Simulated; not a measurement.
# One crystal, many levels of theory: HfS2 (1T monolayer)

Aim: the gap of HfS2 (1T monolayer) at several levels of theory on one structure, with the time that each takes.

Main program and level: unnamed code; density functionals, hybrids and G0W0, plane waves, PAW.

## Step 1: Set-up

The cell holds 3 atoms: 1 Hf and 2 S. Its edges and angles: a = 3.656 Å, b = 3.656 Å, c = 29.000 Å, α = 90.0°, β = 90.0°, γ = 120.0°. Vacuum lies along c.

The structure was relaxed with PBE. The runs that relaxed it are not among those shown. Spin-orbit coupling is left out unless a step names it. The default PAW set here is soft_2. Its files were made with PBE. The Coulomb interaction is cut off across the vacuum.

## Step 2: PBE on the 6×6×1 mesh

The cheap functional maps the bands first; the places of the edges decide which points the dearer methods must see.

This step: DFT, PBE, plane waves, PAW.

The input, input.yaml:

```yaml
crystal:
  lattice:
    - [3.6556486985, 0.0, 0.0]
    - [-1.8278243492, 3.1658846402, 0.0]
    - [0.0, 0.0, 29.0]
  atoms:
    - { symbol: Hf, position: [0.0, 0.0, 0.5] }
    - { symbol: S, position: [0.3333333333, 0.6666666667, 0.549798938] }
    - { symbol: S, position: [0.6666666667, 0.3333333333, 0.450201062] }
  periodic: [true, true, false]
kpoints:
  mp_grid: { grid: [6, 6, 1] }
  band_path:
    path:
      - [0, 0, 0]
      - [0.5, 0, 0]
      - [0.3333333333333, 0.3333333333333, 0]
      - [0, 0, 0]
    npoints: 10
hamiltonian:
  xc: pbe
scf:
  occupations: { method: fermi_dirac, width: 0.02 }
  n_extra_bands: 5
output:
  eigenvalues: true
  write_density: true
  write_potential: true
  elf: true
  volumetric_format: npy
```

Started as:

```console
dft run input.yaml --threads 3 --pin off --max-ram 92160MiB --backend cuda --events-out ev --progress --plain --runs-dir out --devices 1 --max-vram 13GiB  # rebuilt from the run's record
```

Numbers of over 12 decimals in the logs are rounded to 6 here.

The log of the run:

```text
scf.n_extra_bands = 5 over 19 filled bands (N_el = 38.0): the run solves 24 bands
GPUs: using 1 of 1 available (devices: 1).
Engine: dft, x86_64-unknown-linux-gnu
Pseudopotentials: kind: paw
Pseudopotential: Hf, paw, valence charge 26, recommended cutoff 420 eV (normal), Hf.paw
Pseudopotential: S, paw, valence charge 6, recommended cutoff 420 eV (normal), S.paw
Functional definition: PBE
  parameter kappa = 0.804
  parameter beta = 0.066725
  exchange = pbe_x(kappa = kappa, mu = beta*pi^2/3)
  correlation = pbe_c(beta = beta)
device memory: the entry about to start is reckoned to put 3.7 GiB on a device that reports 46.8 GiB free (of which the cap on the GPU budget leaves the run 13.0 GiB)
GPU FFT provider: cuFFT
GPU libraries: cuBLAS 13.8.2, cuFFT 12.4.0, cuSOLVER 12.3.4
Crystal: 3 atoms, lattice volume = 335.627 Å³
Basis set: ecut = 420 eV, 6433 PW (Γ)
Bands: 24, of which v1, the nominal top of the filled ones, is band 19 counted from 1 (18 counted from 0)
Symmetry: 12 space group operations
Space group: P-3m1 (ITA 164), of the structure as read, at distance tolerance 6.9e-5 Å
k-points: 7 of 36
Non-local potential: Hf, projectors of the file, l = 0: 3, l = 1: 2, l = 2: 2, l = 3: 3
Non-local potential: S, projectors of the file, l = 0: 2, l = 1: 2, l = 2: 2
PAW form: soft (Blöchl's): semilocal exchange-correlation on the pseudo side does not see the compensation charge
PAW one-centre angular grid: Hf, 590 points (default); XC on 64 Gauss nodes
PAW one-centre angular grid: S, 110 points (default); XC on 64 Gauss nodes
Initial density: superposition of atomic densities (neutral atoms: chi_scale 0, normalization atom), corrected by the library's trained network
Initial wavefunctions: pseudopotential atomic-orbital guess
GPU buffer pool allocated for 125000 grid points (all kernels)
GPU transforms: local potential and band sums: pruned to the plane-wave sphere, on 25×25×200
Functional: x = pbe(κ = 0.804, μ = 0.219515), c = pbe(β = 0.066725)
SCF iter   1: F=—  HF=-17530.193507 eV  |F-HF|=—  |Δ(HF+E_count)|=         —  Δρ=6.76e-4  dr2=2.13e-3  ethr=1.77e-3  ⟨swp⟩=12.7  Hψ=1203  notcnv=0
preconditioner: auto → none  [insulator: Δε(μ)=1.303 eV  Ē_g=12.167 eV  σ=0.020 eV  W_gap=1.00  n_scr=16 (ndim 8)  ℏωp=11.1 eV  f_vac=0.779  D(μ)=0.00/eV (n_scr^D=0)  ε∞_Penn≈1.8]
SCF iter   2: F=—  HF=-17530.194829 eV  |F-HF|=—  |Δ(HF+E_count)|=   1.32e-3  Δρ=4.37e-4  dr2=1.26e-3  ethr=5.61e-6  ⟨swp⟩=4.1  Hψ=610  notcnv=0  defer=7
SCF iter   3: F=—  HF=-17530.194924 eV  |F-HF|=—  |Δ(HF+E_count)|=   9.48e-5  Δρ=2.42e-4  dr2=2.89e-4  ethr=3.30e-6  ⟨swp⟩=2.4  Hψ=241  notcnv=0  defer=7
SCF iter   4: F=—  HF=-17530.195187 eV  |F-HF|=—  |Δ(HF+E_count)|=   2.63e-4  Δρ=1.16e-4  dr2=3.30e-5  ethr=7.61e-7  ⟨swp⟩=3.1  Hψ=267  notcnv=0  defer=7
SCF iter   5: F=—  HF=-17530.195440 eV  |F-HF|=—  |Δ(HF+E_count)|=   2.53e-4  Δρ=3.28e-5  dr2=4.13e-6  ethr=8.69e-8  ⟨swp⟩=3.6  Hψ=361  notcnv=0  defer=7
SCF iter   6: F=—  HF=-17530.195466 eV  |F-HF|=—  |Δ(HF+E_count)|=   2.62e-5  Δρ=7.03e-6  dr2=9.32e-8  ethr=2.63e-10  ⟨swp⟩=11.3  Hψ=1030  notcnv=0
SCF iter   7: F=-17530.195467 eV  HF=-17530.195467 eV  |F-HF|=1.46e-8  |Δ(HF+E_count)|=   7.80e-7  Δρ=1.79e-6  dr2=1.07e-8  ethr=2.45e-10  ⟨swp⟩=6.1  Hψ=581  notcnv=0
SCF 1 converged in 7 iterations: F = -17530.195467 eV  dr2 = 1.07e-8
[...]
device memory: the entry about to start is reckoned to put 2.5 GiB on a device that reports 38.2 GiB free (of which the cap on the GPU budget leaves the run 13.0 GiB)
NSCF: frozen V_eff on 31 k-points, pencils in batches of 32, up to order 108
WARN: The output density's exchange-correlation potential varies sharply where the density is thin. Do not read a vacuum level from v_tot or v_xc, or from such a field of the output density. On a cell that repeats whose density bears no net charge and no dipole along the vacuum's axis use v_es (v_loc + v_h of the components); under efield.dipole_correction with no amplitude use v_es + v_field, which holds any externa [...]
SCF converged after 7 iterations
Free energy (F): -17530.195467 eV
Harris-Foulkes:  -17530.195467 eV  (|F-HF|=1.46e-8)
Internal energy: -17530.195467 eV  (E = F + TS)
E sigma→0 (E₀):  -17530.195467 eV
Fermi energy:    -5.756208 eV
--- Per-component energies (eV) ---
  E_band       = -791.778075
  E_kinetic    = 632.967536
  E_local      = -75877.926959  (includes V_loc(G=0)·N_el)
  E_nonlocal   = -1187.031123
  E_hartree    = 37332.277370
  E_xc         = -493.534217
  E_vxc        = -440.001982  (∫ρ·V_xc dr)
  E_paw        = -8127.168430  (= ΣΔE_a)
  E_vpaw       = 1415.670732  (= ΣTr[D̂ρ^β])
  E_aug_tail   = 0.000002  (compensation charges beyond the density's cutoff)
  E_ewald      = 30190.220354
  E_smearing   = -0.000000  (= −TS)
  E_closure    = -0.000000  (closes the sum)
  Σ components = -17530.195467   (vs F -17530.195467, Δ=0.00e0)
--- Band table (eV; the first three rows and the last of 7) ---
  k-point 0: bands = [... 15 lower, -9.0126, -7.2259, -6.4099, -6.4099, -4.3422, -4.3422, -3.5891, -1.0935, ... 1 higher]
  k-point 1: bands = [... 15 lower, -8.8665, -7.8826, -6.9796, -6.8451, -4.4572, -3.5880, -3.0743, -1.5264, ... 1 higher]
  k-point 2: bands = [... 15 lower, -8.8475, -8.7324, -7.4418, -7.2303, -4.9243, -2.7063, -2.4555, -0.7303, ... 1 higher]
  k-point 6: bands = [... 15 lower, -9.7717, -8.2092, -8.2092, -8.1413, -3.6401, -2.7858, -2.7858, -0.5124, ... 1 higher]
```

The job ended after 7.8 s (1 × NVIDIA H100 80GB HBM3 (shared by 6 runs) with 3 threads of AMD EPYC 7R13 (Zen 3), shared host; peak memory 0.98 GiB).

This step gave:

| Item | Value |
| --- | --- |
| filled bands | 19 |
| gap | 1.316 eV |
| valence top at | Γ |
| conduction bottom at | M |
| least direct gap | 2.068 eV |
| cell height | 29.00 Å |
| thickness between outer atoms | 2.888 Å |
| ionisation potential (top face) | 6.410 eV |
| electron affinity (top face) | 5.094 eV |

The gap is indirect, with the least direct gap 0.75 eV higher.

## Step 3: PBE+SOC on the 9×9×1 mesh

Spin-orbit coupling can split or shift the edges; a non-collinear run measures by how much.

This step: DFT, PBE with spin-orbit coupling, plane waves, PAW.

input.yaml, the sections that differ from step 2:

```yaml
kpoints:
  mp_grid: { grid: [9, 9, 1] }
  band_path:
    path:
      - [0, 0, 0]
      - [0.5, 0, 0]
      - [0.3333333333333, 0.3333333333333, 0]
      - [0, 0, 0]
    npoints: 10
scf:
  occupations: { method: fixed }
  n_extra_bands: 10
magnetization:
  noncollinear: true
  spin_orbit: true
output:
  eigenvalues: true
# crystal, hamiltonian: as in step 2
```

The log of the run:

```text
[...]
GPUs: using 1 of 1 available (devices: 1).
[...]
non-collinear run that drives no moment, with spin-orbit: no starting moment large enough to seed its density (crystal.atoms[].spin), no starting occupations that ask for one, no magnetisation constraint and no magnetic field, so the semilocal B_xc is pinned to zero
[...]
GPU FFT provider: cuFFT
GPU libraries: cuBLAS 13.8.2, cuFFT 12.4.0, cuSOLVER 12.3.4
Crystal: 3 atoms, lattice volume = 335.627 Å³
Basis set: ecut = 420 eV, 6433 PW (Γ)
Bands: 48, of which v1, the nominal top of the filled ones, is band 38 counted from 1 (37 counted from 0)
Symmetry: 12 space group operations + 12 with time reversal
[...]
k-points: 12 of 81
Projection manifold: j_resolved (fully-relativistic pseudo-atomic orbitals)
[...]
GPU buffer pool allocated for 125000 grid points (all kernels)
[...]
NSCF: frozen V_eff on 31 k-points
SCF converged after 9 iterations
Magnetization: |M| = 0.0000 μB,  M = (+0.0000, +0.0000, +0.0000) μB
Absolute magnetization: 0.0000 μB (∫|m|)
  site 0: m = (+0.0000, +0.0000, +0.0000) μB, |m| = 0.0000 μB  (R = 1.05 Å)
  site 1: m = (+0.0000, +0.0000, +0.0000) μB, |m| = 0.0000 μB  (R = 1.05 Å)
  site 2: m = (+0.0000, +0.0000, +0.0000) μB, |m| = 0.0000 μB  (R = 1.05 Å)
Free energy (F): -17548.841287 eV
[...]
Internal energy: -17548.841287 eV  (E = F + TS)
E sigma→0 (E₀):  -17548.841287 eV
Fermi energy:    -6.345161 eV
[...]
--- Band table (eV; the first three rows and the last of 12) ---
  k-point 0: bands = [... 34 lower, -6.4798, -6.4798, -6.3452, -6.3452, -4.3618, -4.3618, -4.3273, -4.3273, ... 6 higher]
  k-point 1: bands = [... 34 lower, -6.9743, -6.9743, -6.7121, -6.7121, -4.3385, -4.3385, -3.9447, -3.9447, ... 6 higher]
  k-point 2: bands = [... 34 lower, -7.2152, -7.2152, -6.8331, -6.8331, -4.6168, -4.6168, -3.2641, -3.2641, ... 6 higher]
  k-point 11: bands = [... 34 lower, -8.2048, -8.2048, -8.1137, -8.1137, -3.6412, -3.6412, -2.8931, -2.8931, ... 6 higher]
```

It took 9.9 s on 1 × NVIDIA H100 80GB HBM3 (shared by 6 runs) with 3 threads; peak memory 1.3 GiB; 15 s of CPU time.

This step gave:

```
filled bands                    : 38
gap                             : 1.258 eV
valence top at                  : Γ
conduction bottom at            : M
least direct gap                : 1.983 eV
cell height                     : 29.00 Å
thickness between outer atoms   : 2.888 Å
ionisation potential (top face) : 6.345 eV
electron affinity (top face)    : 5.087 eV
```

The gap stands −0.06 eV against PBE.

## Step 4: HSE06 on the 6×6×1 mesh

The screened hybrid is the usual rung above semilocal functionals: a quarter of exact exchange, cut off beyond a few ångström.

This step: DFT, HSE06, plane waves, PAW.

input.yaml, the sections that differ from step 3:

```yaml
kpoints:
  mp_grid: { grid: [6, 6, 1] }
  band_path:
    path: [[0.0, 0.0, 0.0], [0.5, 0.0, 0.0], [0.3333333333, 0.3333333333, 0.0]]
    npoints: 1
hamiltonian:
  xc: hse06
scf:
  occupations: { method: fixed }
  n_extra_bands: 5
  convergence: { dr2_threshold: 1.0e-10 }
# crystal, output: as in step 3
# magnetization: removed
```

The log of the run:

```text
[...]
GPUs: using 1 of 1 available (devices: 1).
[...]
davidson cushion auto → on  (no smearing: the cushion is to keep the highest requested band from converging to the state above it; pin scf.eigensolver.cushion to override)
[...]
GPU FFT provider: cuFFT
GPU libraries: cuBLAS 13.8.2, cuFFT 12.4.0, cuSOLVER 12.3.4
Crystal: 3 atoms, lattice volume = 335.627 Å³
Basis set: ecut = 420 eV, 6433 PW (Γ)
[...]
k-point 0: bands = [... 15 lower, -9.9384, -7.9416, -7.0652, -7.0652, -4.0302, -4.0302, -3.1886, -0.8265, ... 1 higher]
  k-point 1: bands = [... 15 lower, -9.7870, -8.6327, -7.6561, -7.5406, -4.1789, -3.2244, -2.6624, -1.1889, ... 1 higher]
  k-point 2: bands = [... 15 lower, -9.7362, -9.6425, -8.2089, -7.9704, -4.7014, -2.2251, -1.9731, -0.3472, ... 1 higher]
  k-point 6: bands = [... 15 lower, -10.7773, -9.0589, -9.0589, -9.0245, -3.2559, -2.3425, -2.3425, -0.0820, ... 1 higher]
  the weakly bound empty levels are not read free of the cell's end (exact_exchange)
[key lines of the parts left out:]
Free energy (F): -17531.880664 eV
Fermi energy:    -7.065193 eV
```

The job ended after 27 s (1 × NVIDIA H100 80GB HBM3 (shared by 6 runs) with 3 threads; peak memory 1.5 GiB).

Numbers from this step:

```yaml
gap: 2.165 eV
valence_top_at: Γ
conduction_bottom_at: M
least_direct_gap: 3.035 eV
ionisation_potential_top_face: 7.065 eV
electron_affinity_top_face: 4.900 eV
```

The gap stands +0.85 eV against PBE.

## Step 5: PBE0 on the 6×6×1 mesh

PBE0 keeps its quarter of exact exchange at all distances, which suits crystals with ε∞ near 4 best.

This step: DFT, PBE0, plane waves, PAW.

Changes to input.yaml since step 4:

```diff
@@ -16,3 +16,3 @@
 hamiltonian:
-  xc: hse06
+  xc: pbe0
 scf:
@@ -20,3 +20,2 @@
   n_extra_bands: 5
-  convergence: { dr2_threshold: 1.0e-10 }
 output:
```

The log of the run:

```text
[...]
GPUs: using 1 of 1 available (devices: 1).
[...]
GPU FFT provider: cuFFT
GPU libraries: cuBLAS 13.8.2, cuFFT 12.4.0, cuSOLVER 12.3.4
Crystal: 3 atoms, lattice volume = 335.627 Å³
Basis set: ecut = 420 eV, 6433 PW (Γ)
Bands: 24, of which v1, the nominal top of the filled ones, is band 19 counted from 1 (18 counted from 0)
Symmetry: 12 space group operations
[...]
k-points: 7 of 36
[...]
k-point 0: bands = [... 15 lower, -10.3477, -8.3248, -7.4107, -7.4107, -3.6870, -3.6870, -2.8310, -0.5385, ... 1 higher]
  k-point 1: bands = [... 15 lower, -10.1928, -9.0157, -8.0158, -7.9142, -3.8342, -2.8635, -2.2950, -0.8405, ... 1 higher]
  k-point 2: bands = [... 15 lower, -10.1443, -10.0474, -8.5803, -8.3504, -4.3610, -1.8540, -1.6007, 0.0103, ... 1 higher]
  k-point 6: bands = [... 15 lower, -11.1974, -9.4555, -9.4555, -9.4225, -2.8984, -1.9681, -1.9681, 0.2894, ... 1 higher]
  the weakly bound empty levels are not read free of the cell's end (exact_exchange)
[key lines of the parts left out:]
Free energy (F): -17529.957132 eV
Fermi energy:    -7.410712 eV
```

It took 21 s on 1 × NVIDIA H100 80GB HBM3 (shared by 6 runs) with 3 threads; peak memory 1.5 GiB.

Numbers from this step:

```yaml
gap: 2.849 eV
valence_top_at: Γ
conduction_bottom_at: M
least_direct_gap: 3.724 eV
ionisation_potential_top_face: 7.411 eV
electron_affinity_top_face: 4.561 eV
```

The gap stands +1.53 eV against PBE.

(Part 1 of 2 ends here.)

[Paths, hosts, dates, memory and timing lines, banners, echoed tables and standing remarks are left out of the program output.]

[Logs are printed without paths, hosts, clocks, repeated set-up lines and the standing remarks that a program may print on its own settings, such as how far it seeks lower states.]

[Runs of the session that timed out or met a known fault of the program may be left out.]

[Cells called generated may have been cut or substituted from an entry of the Crystallography Open Database or the Materials Project.]

[Hosts, paths, dates, database ids (printed as entryN), source tags and the programs' standing remarks are cut or masked in the printed files.]
